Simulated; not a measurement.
**Minibands of MgBr2/SnSe2 superlattices**

How do the layer thicknesses change the gap of MgBr2/SnSe2? The crystals are MgBr2 1T layers and SnSe2 1T layers, on a common net of side 3.835 Å (+0.1 % and -0.1 % against typed lattice constants near PBE's). Layer spacings come from each crystal relaxed along the normal on that net, and the joins take the mean spacing. The stacks are then relaxed. The first steps treat the bulk crystals alone.

Program: an electronic-structure code. Level of theory: PBE+D3(BJ) DFT, plane waves, PAW files, in the first sound run; inputs show where later runs differ. Results are calculated unless marked as measured.

### Step 1. Set-up

The structure is trigonal, space group P-3m1 (No. 164). Conventional cell: a = 3.835 Å, b = 3.835 Å, c = 6.260 Å, α = 90.00°, β = 90.00°, γ = 120.00°. Br has 3 Mg at 2.67 Å nearest. Nearest to Mg lie 6 Br at 2.67 Å. Farther neighbours and most contacts between anions are not listed.

### Step 2. Relaxing along the normal, strain 0.0013, crystal MgBr2 1T layers

The crystal is held to the common net and relaxed along the normal.

File input.yaml:

```yaml
crystal:
  lattice:
    - [3.835, 0.0, 0.0]
    - [-1.9175, 3.3212074235, 0.0]
    - [0.0, 0.0, 6.26]
  atoms:
    - { symbol: Br, position: [0.3333333333, 0.6666666667, 0.0] }
    - { symbol: Mg, position: [0.0, 0.0, 0.2396166134] }
    - { symbol: Br, position: [0.6666666667, 0.3333333333, 0.4792332268] }
kpoints:
  mp_grid: { grid: [8, 8, 4] }
scf:
  occupations: { method: fixed }
  max_iter: 120
hamiltonian:
  xc: pbe
  dispersion: d3bj
output: {}
relax:
  f_tol: 0.01
  max_steps: 40
  cell: { fix: [a, b, angles] }
```

The run is started by

```console
$ dft run input.yaml --threads 4 --pin off --max-ram 10240MiB --backend cpu --events-out ev --progress --plain --runs-dir out
```

Numbers of over 12 decimals in the logs are rounded to 6 here.

Log:

```text
Engine: dft, x86_64-unknown-linux-gnu
Pseudopotentials: kind: paw
Pseudopotential: Br, paw, valence charge 7, recommended cutoff 420 eV (normal), Br.paw
Pseudopotential: Mg, paw, valence charge 10, recommended cutoff 420 eV (normal), Mg.paw
Functional definition: PBE
  parameter kappa = 0.804
  parameter beta = 0.066725
  exchange = pbe_x(kappa = kappa, mu = beta*pi^2/3)
  correlation = pbe_c(beta = beta)
Crystal: 3 atoms, lattice volume = 79.733 Å³
Basis set: ecut = 420 eV, 1545 PW (Γ), exchange–correlation on 54×54×90 points (8 copies of the dense FFT grid, shifted against one another)
Bands: 16, of which v1, the nominal top of the filled ones, is band 12 counted from 1 (11 counted from 0)
Symmetry: 12 space group operations
Space group: P-3m1 (ITA 164), of the structure as read, at distance tolerance 4.3e-5 Å
k-points: 35 of 256
Non-local potential: Br, projectors of the file, l = 0: 2, l = 1: 2, l = 2: 2
Non-local potential: Mg, projectors of the file, l = 0: 3, l = 1: 2, l = 2: 1
PAW form: soft (Blöchl's): semilocal exchange-correlation on the pseudo side does not see the compensation charge
PAW one-centre angular grid: Br, 110 points (default); XC on 64 Gauss nodes
PAW one-centre angular grid: Mg, 110 points (default); XC on 64 Gauss nodes
Initial density: superposition of atomic densities (neutral atoms: chi_scale 0, normalization atom), corrected by the library's trained network
Initial wavefunctions: pseudopotential atomic-orbital guess
Functional: x = pbe(κ = 0.804, μ = 0.219515), c = pbe(β = 0.066725)
SCF iter   1: F=—  HF=-7495.427872 eV  |F-HF|=—  |Δ(HF+E_count)|=         —  Δρ=5.08e-4  dr2=2.00e-4  ethr=1.77e-3  ⟨swp⟩=5.7  Hψ=2810  notcnv=0  defer=62
preconditioner: auto → Resta (q_TF=auto, 2.234 Å⁻¹)  ε∞=2.9  [insulator: Δε(μ)=4.323 eV  Ē_g=11.913 eV  n_scr=22 (ndim 8)  ℏωp=16.6 eV  f_vac=0.036  ε∞_Penn≈2.9]
SCF iter   2: F=—  HF=-7495.427704 eV  |F-HF|=—  |Δ(HF+E_count)|=   1.68e-4  Δρ=3.15e-4  dr2=6.59e-5  ethr=8.33e-7  ⟨swp⟩=3.2  Hψ=1576  notcnv=0  defer=70
SCF iter   3: F=—  HF=-7495.427751 eV  |F-HF|=—  |Δ(HF+E_count)|=   4.73e-5  Δρ=1.14e-4  dr2=9.04e-6  ethr=2.75e-7  ⟨swp⟩=2.1  Hψ=926  notcnv=0  defer=70
SCF iter   4: F=—  HF=-7495.427750 eV  |F-HF|=—  |Δ(HF+E_count)|=   1.74e-6  Δρ=4.56e-5  dr2=1.10e-6  ethr=3.76e-8  ⟨swp⟩=2.4  Hψ=974  notcnv=0  defer=70
iter 5 did not close the SCF: its close was put off for the readings that it lacked (scf_convergence_deferred on its scf_iter line)
SCF iter   5: F=-7495.427750 eV  HF=-7495.427750 eV  |F-HF|=1.16e-8  |Δ(HF+E_count)|=   2.96e-7  Δρ=6.25e-6  dr2=3.79e-8  ethr=4.59e-9  ⟨swp⟩=2.0  Hψ=818  notcnv=0  defer=70
SCF iter   6: F=-7495.427750 eV  HF=-7495.427750 eV  |F-HF|=4.46e-10  |Δ(HF+E_count)|=   2.05e-8  Δρ=1.37e-6  dr2=2.06e-9  ethr=1.58e-10  ⟨swp⟩=2.9  Hψ=1968  notcnv=0
SCF 1 converged in 6 iterations: F = -7495.427750 eV  dr2 = 2.06e-9
  greatest PAW one-centre occupation: 1.000 electrons in one spin orbital (limit 2), on the Mg atom at site 1 (counted from 0), in its partial waves of l = 0
relax step   1: F+E_penalty+E_count = -7495.42774990 eV  Δ(F+E_penalty+E_count) = +0.000e0 eV  max|allowed force component| = 3.728e-2 eV/Å  Δτ_max = 0.0000 Å  P = -0.063 GPa  Ω = 79.733 Å³  fix = [a, b, alpha, beta, gamma]  reactions: a -0.191, b -0.191 GPa  (6 SCF iters, dr2 threshold 1.00e-7 eV, accepted)
Crystal: 3 atoms, lattice volume = 79.681 Å³
Initial density: handed on by an earlier stage of this run
Initial wavefunctions: those handed on with the density
iter 1 solved again at ethr=5.09e-7 eV; its pass at ethr=3.10e-3 eV (dr2=1.22e-4 eV) is discarded
SCF iter   1: F=—  HF=-7495.427652 eV  |F-HF|=—  |Δ(HF+E_count)|=         —  Δρ=3.69e-4  dr2=1.27e-4  ethr=5.09e-7  ⟨swp⟩=2.3  Hψ=2997  notcnv=0  defer=35
automatic band count: iteration 1 solves 15 bands in place of 16: the levels show a gap, and the empty bands left out lie too high to hold charge; the band table lists the bands solved (type scf.n_extra_bands for more)
preconditioner: auto → Resta (q_TF=auto, 2.234 Å⁻¹)  ε∞=3.1  [insulator: Δε(μ)=4.297 eV  Ē_g=11.422 eV  n_scr=22 (ndim 8)  ℏωp=16.6 eV  f_vac=0.034  ε∞_Penn≈3.1]
SCF iter   2: F=—  HF=-7495.427626 eV  |F-HF|=—  |Δ(HF+E_count)|=   2.62e-5  Δρ=2.01e-4  dr2=3.64e-5  ethr=5.09e-7  ⟨swp⟩=2.2  Hψ=730  notcnv=0  defer=33
SCF iter   3: F=—  HF=-7495.427621 eV  |F-HF|=—  |Δ(HF+E_count)|=   4.89e-6  Δρ=3.25e-5  dr2=1.48e-6  ethr=1.52e-7  ⟨swp⟩=2.1  Hψ=806  notcnv=0  defer=24
SCF iter   4: F=-7495.427622 eV  HF=-7495.427621 eV  |F-HF|=9.20e-8  |Δ(HF+E_count)|=   3.64e-7  Δρ=9.79e-6  dr2=8.40e-8  ethr=3.87e-10  ⟨swp⟩=4.0  Hψ=2470  notcnv=0
SCF 2 converged in 4 iterations: F = -7495.427622 eV  dr2 = 8.40e-8
relax step   2: F+E_penalty+E_count = -7495.42762153 eV  Δ(F+E_penalty+E_count) = +1.284e-4 eV  max|allowed force component| = 4.703e-2 eV/Å  Δτ_max = 0.0135 Å  P = -0.328 GPa  Ω = 79.681 Å³  energy of the carried Pulay correction = +3.255e-6 eV  fix = [a, b, alpha, beta, gamma]  (4 SCF iters, dr2 threshold 9.28e-8 eV, rejected (line search))
Crystal: 3 atoms, lattice volume = 79.744 Å³
iter 1 solved again at ethr=1.92e-7 eV; its pass at ethr=3.10e-3 eV (dr2=4.61e-5 eV) is discarded
SCF iter   1: F=—  HF=-7495.427972 eV  |F-HF|=—  |Δ(HF+E_count)|=         —  Δρ=2.20e-4  dr2=4.58e-5  ethr=1.92e-7  ⟨swp⟩=3.3  Hψ=3115  notcnv=0  defer=35
automatic band count: iteration 1 solves 15 bands in place of 16: the levels show a gap, and the empty bands left out lie too high to hold charge; the band table lists the bands solved (type scf.n_extra_bands for more)
preconditioner: auto → Resta (q_TF=auto, 2.233 Å⁻¹)  ε∞=3.1  [insulator: Δε(μ)=4.319 eV  Ē_g=11.438 eV  n_scr=22 (ndim 8)  ℏωp=16.6 eV  f_vac=0.036  ε∞_Penn≈3.1]
SCF iter   2: F=—  HF=-7495.427966 eV  |F-HF|=—  |Δ(HF+E_count)|=   6.00e-6  Δρ=1.18e-4  dr2=1.21e-5  ethr=1.91e-7  ⟨swp⟩=2.2  Hψ=722  notcnv=0  defer=34
SCF iter   3: F=—  HF=-7495.427963 eV  |F-HF|=—  |Δ(HF+E_count)|=   2.35e-6  Δρ=1.92e-5  dr2=4.94e-7  ethr=5.03e-8  ⟨swp⟩=2.5  Hψ=807  notcnv=0
SCF iter   4: F=—  HF=-7495.427959 eV  |F-HF|=—  |Δ(HF+E_count)|=   4.69e-6  Δρ=5.39e-6  dr2=2.77e-8  ethr=2.06e-9  ⟨swp⟩=2.5  Hψ=795  notcnv=0
SCF iter   5: F=—  HF=-7495.427959 eV  |F-HF|=—  |Δ(HF+E_count)|=   3.16e-8  Δρ=1.14e-6  dr2=9.81e-10  ethr=1.15e-10  ⟨swp⟩=2.1  Hψ=761  notcnv=0
SCF iter   6: F=—  HF=-7495.427959 eV  |F-HF|=—  |Δ(HF+E_count)|=   1.27e-9  Δρ=2.47e-7  dr2=3.67e-11  ethr=4.09e-12  ⟨swp⟩=2.0  Hψ=909  notcnv=0
SCF iter   7: F=-7495.427959 eV  HF=-7495.427959 eV  |F-HF|=4.55e-12  |Δ(HF+E_count)|=  1.36e-10  Δρ=6.60e-8  dr2=2.91e-12  ethr=1.00e-12  ⟨swp⟩=7.0  Hψ=2732  notcnv=0
SCF 3 converged in 7 iterations: F = -7495.427959 eV  dr2 = 2.91e-12
relax step   3: F+E_penalty+E_count = -7495.42795869 eV  Δ(F+E_penalty+E_count) = -2.088e-4 eV  max|allowed force component| = 1.077e-5 eV/Å  Δτ_max = 0.0054 Å  P = -0.186 GPa  Ω = 79.744 Å³  energy of the carried Pulay correction = -6.981e-7 eV  fix = [a, b, alpha, beta, gamma]  reactions: a -0.283, b -0.283 GPa  (7 SCF iters, accepted)
Initial wavefunctions: pseudopotential atomic-orbital guess (no wavefunctions were taken with the density)
iter 1 solved again at ethr=5.42e-7 eV; its pass at ethr=3.10e-3 eV (dr2=1.30e-4 eV) is discarded
SCF iter   1: F=—  HF=-7495.427957 eV  |F-HF|=—  |Δ(HF+E_count)|=         —  Δρ=1.31e-6  dr2=8.59e-10  ethr=5.42e-7  ⟨swp⟩=3.1  Hψ=4348  notcnv=0  defer=70
eigensolver tolerance schedule: the retry pair's looser diagonalisation over-reported the residual by 151569.39 of it (diagonalisation noise at an unbounded share of the residual, at the tolerance the schedule requests for it); recorded, not acted on — ethr = c·dr2/N_el stays at c = 1.0e-1
preconditioner: auto → Resta (q_TF=auto, 2.233 Å⁻¹)  ε∞=3.0  [insulator: Δε(μ)=4.317 eV  Ē_g=11.902 eV  n_scr=22 (ndim 8)  ℏωp=16.6 eV  f_vac=0.036  ε∞_Penn≈3.0]
SCF iter   2: F=—  HF=-7495.427960 eV  |F-HF|=—  |Δ(HF+E_count)|=   2.43e-6  Δρ=7.59e-7  dr2=3.66e-10  ethr=3.58e-12  ⟨swp⟩=4.8  Hψ=1717  notcnv=0  defer=69
SCF iter   3: F=—  HF=-7495.427960 eV  |F-HF|=—  |Δ(HF+E_count)|=  1.05e-10  Δρ=4.69e-7  dr2=1.23e-10  ethr=1.52e-12  ⟨swp⟩=2.0  Hψ=959  notcnv=0  defer=69
SCF iter   4: F=-7495.427960 eV  HF=-7495.427960 eV  |F-HF|=8.19e-12  |Δ(HF+E_count)|=  2.64e-11  Δρ=1.70e-7  dr2=1.18e-11  ethr=1.00e-12  ⟨swp⟩=4.7  Hψ=2852  notcnv=0
SCF 4 converged in 4 iterations: F = -7495.427960 eV  dr2 = 1.18e-11
relax step   4: F+E_penalty+E_count = -7495.42795977 eV  Δ(F+E_penalty+E_count) = -1.077e-6 eV  max|allowed force component| = 1.129e-5 eV/Å  Δτ_max = 0.0000 Å  P = -0.186 GPa  Ω = 79.744 Å³  fix = [a, b, alpha, beta, gamma]  reactions: a -0.283, b -0.283 GPa  stress off target by 8.81e-3 GPa on what of the cell is left free  SCF on the basis re-selected at this cell (its energy is not comparable with the rows above)  (4 SCF iters)
basis re-selected at this cell: Δ(F+E_penalty+E_count) = -1.077e-6 eV, ΔP = -0.000 GPa vs the last step (what re-selecting the basis moved, of the pressure what is left beyond the Pulay correction that the steps carried, after the strain that the cell walked since its last selection, with what the two solves' SCF thresholds leave and, on support functions, any second-order correction that the steps lacked; it is no m [...]
SCF converged after 4 iterations
Free energy (F): -7495.427960 eV
Harris-Foulkes:  -7495.427960 eV  (|F-HF|=8.19e-12)
Internal energy: -7495.427960 eV  (E = F + TS)
E sigma→0 (E₀):  -7495.427960 eV
Fermi energy:    2.756260 eV
--- Per-component energies (eV) ---
  E_band       = -401.905083
  E_kinetic    = 344.294689
  E_local      = -2381.088860  (includes V_loc(G=0)·N_el)
  E_nonlocal   = 236.160948
  E_hartree    = 848.393056
  E_xc         = -558.965489
  E_vxc        = -245.814764  (∫ρ·V_xc dr)
  E_paw        = -4786.210472  (= ΣΔE_a)
  E_vpaw       = -52.243173  (= ΣTr[D̂ρ^β])
  E_aug_tail   = -0.000006  (compensation charges beyond the density's cutoff)
  E_ewald      = -1197.231017
  E_disp       = -0.780810  (pairwise vdW)
  E_smearing   = -0.000000  (= −TS)
  E_closure    = 0.000000  (closes the sum)
  Σ components = -7495.427960   (vs F -7495.427960, Δ=0.00e0)
--- Forces (eV/Å), atoms counted from 1 ---
  atom   1  Br    -0.00000000     0.00000000     0.00001129
  atom   2  Mg     0.00000000     0.00000000     0.00000000
  atom   3  Br     0.00000000    -0.00000000    -0.00001129
  max |Σ_I F_I| component: 1.85e-17 eV/Å
--- Stress (GPa, compression-positive) ---
       -0.282883       0.000000       0.000000
        0.000000      -0.282883       0.000000
        0.000000       0.000000       0.008815
  P = ⅓ Tr σ = -0.1857 GPa (-1.857 kbar)
--- Relaxed structure (3 steps of the walk, 2 accepted, 1 SCFs on fresh bases) ---
  F+E_penalty+E_count = -7495.42795977 eV   max|allowed force component| = 1.129e-5 eV/Å   (the final SCF, on the basis selected at the relaxed cell)
  cell:  # Å, volume = 79.7436 Å³
    - [3.835000, 0, 0]
    - [-1.917500, 3.321207, 0]
    - [0, 0, 6.260864]
  atoms:
    - { symbol: Br, position: [0.333333, 0.666667, -0.000869056] }
    - { symbol: Mg, position: [0, 0, 0.239617] }
    - { symbol: Br, position: [0.666667, 0.333333, 0.480102] }
```

The job ended after 2.6 s (4 threads of Intel Xeon Platinum 8259CL at 2.50GHz (Skylake/Cascade Lake), shared host; peak memory 0.44 GiB).

Step by step:

```tsv
step	energy less that of the first step (eV)	largest force component (eV/Å)	pressure (GPa)	volume (Å³)
1	0.0000	0.0373	-0.06	79.73
2	0.0001	0.0470	-0.33	79.68
3	-0.0002	0.0000	-0.19	79.74
4*	-0.0002	0.0000	-0.19	79.74
```

Relaxation steps marked * repeat the geometry before them on a plane-wave basis chosen anew for their cell, so energy and pressure can jump there. Relaxation step 2 was tried and not accepted.

The run keeps the 12 symmetry operations that it works with, so distortions that break them were not tested.

```tsv
conventional cell, symmetrised	before	after	change
a (Å)	3.835	3.835	-0.0 %
b (Å)	3.835	3.835	-0.0 %
c (Å)	6.260	6.261	+0.0 %
volume (Å³/atom)	26.58	26.58	+0.0 %
```

The relaxed structure:

```xyz
3
Lattice="3.8350 0.0000 0.0000 -1.9175 3.3212 0.0000 0.0000 0.0000 6.2609" Properties=species:S:1:pos:R:3 pbc="T T T"
Br    0.0000    2.2141   -0.0054
Mg    0.0000    0.0000    1.5002
Br    1.9175    1.1071    3.0059
```

This step gave:

| Item | Value |
| --- | --- |
| free energy | -7495.4280 eV |
| Fermi energy | 2.756 eV |
| pressure | -0.1857 GPa |

The cell grew by 0.0 % in volume. From the first step to the last the energy fell by 0.000 eV, across changes of basis, and the largest move was 0.005 Å (Br1 and 1 other atom alike).

### Step 3. Band edges, strain 0.0013, crystal MgBr2 1T layers

This step: PBE DFT, plane waves, PAW files.

The band edges of this cell are searched, off the mesh as well.

File input.yaml:

```yaml
crystal:
  lattice:
    - [3.835, 0.0, 0.0]
    - [-1.9175, 3.3212074235, 0.0]
    - [0.0, 0.0, 6.260864432]
  atoms:
    - { symbol: Br, position: [0.3333333333, 0.6666666667, -0.0008690556] }
    - { symbol: Mg, position: [0.0, 0.0, 0.2396166134] }
    - { symbol: Br, position: [0.6666666667, 0.3333333333, 0.4801022824] }
kpoints:
  mp_grid: { grid: [8, 8, 4] }
  band_path: { path: [VBM, CBM], npoints: 24 }
scf:
  occupations: { method: fixed }
  max_iter: 120
hamiltonian:
  xc: pbe
output:
  eigenvalues: true
checkpoint:
  write: MgBr2.run
  compress: false
  write_wavefunctions: false
```

Log:

```text
[...]
Crystal: 3 atoms, lattice volume = 79.744 Å³
Basis set: ecut = 420 eV, 1545 PW (Γ)
Bands: 16, of which v1, the nominal top of the filled ones, is band 12 counted from 1 (11 counted from 0)
Symmetry: 12 space group operations
[...]
k-points: 35 of 256
[...]
SCF iter   1: F=—  HF=-7494.647382 eV  |F-HF|=—  |Δ(HF+E_count)|=         —  Δρ=5.07e-4  dr2=1.95e-4  ethr=1.77e-3  ⟨swp⟩=5.7  Hψ=2822  notcnv=0  defer=63
[...]
SCF iter   6: F=-7494.647225 eV  HF=-7494.647225 eV  |F-HF|=4.83e-10  |Δ(HF+E_count)|=   2.29e-8  Δρ=1.26e-6  dr2=1.78e-9  ethr=1.49e-10  ⟨swp⟩=5.6  Hψ=2492  notcnv=0
SCF 1 converged in 6 iterations: F = -7494.647225 eV  dr2 = 1.78e-9
[...]
NSCF: frozen V_eff on 34 k-points
[...]
SCF converged after 6 iterations
Free energy (F): -7494.647225 eV
[...]
Internal energy: -7494.647225 eV  (E = F + TS)
E sigma→0 (E₀):  -7494.647225 eV
Fermi energy:    2.756291 eV
[...]
--- Band table (eV; the first three rows and the last of 35) ---
  k-point 0: bands = [... 8 lower, 2.1667, 2.5780, 2.5780, 2.7563, 7.0736, 8.6589, 11.5934, 11.5934]
  k-point 1: bands = [... 8 lower, 2.2040, 2.2040, 2.5385, 2.5385, 7.6512, 8.6947, 11.4934, 11.4934]
  k-point 2: bands = [... 8 lower, 2.2534, 2.2534, 2.4869, 2.4869, 8.2761, 8.6615, 11.4132, 11.4132]
  k-point 34: bands = [... 8 lower, 0.3125, 0.8323, 2.1550, 2.2199, 9.1402, 10.0841, 10.3558, 12.1128]
```

Wall time 1.7 s (4 threads); peak memory 0.4 GiB; 5.4 s of CPU time.

This step gave:

* free energy: -7494.6472 eV
* gap on the k-mesh: 4.317 eV
* gap on path: 4.317 eV, by band count; negative where bands overlap
* edge places on path: 0, 0 1/A along the path

Levels at VBM (eV): -3.45, -0.59, -0.59, -0.18, -0.18, 0.00, 4.32, 5.90.

The searched edges give 4.32 eV, as on the mesh.

(Continued in part 2 of 5.)

[Logs are printed without paths, hosts, clocks, repeated set-up lines and the standing remarks that a program may print on its own settings, such as how far it seeks lower states.]

[Hosts, paths, dates, database ids (printed as entryN), source tags and the programs' standing remarks are cut or masked in the printed files.]
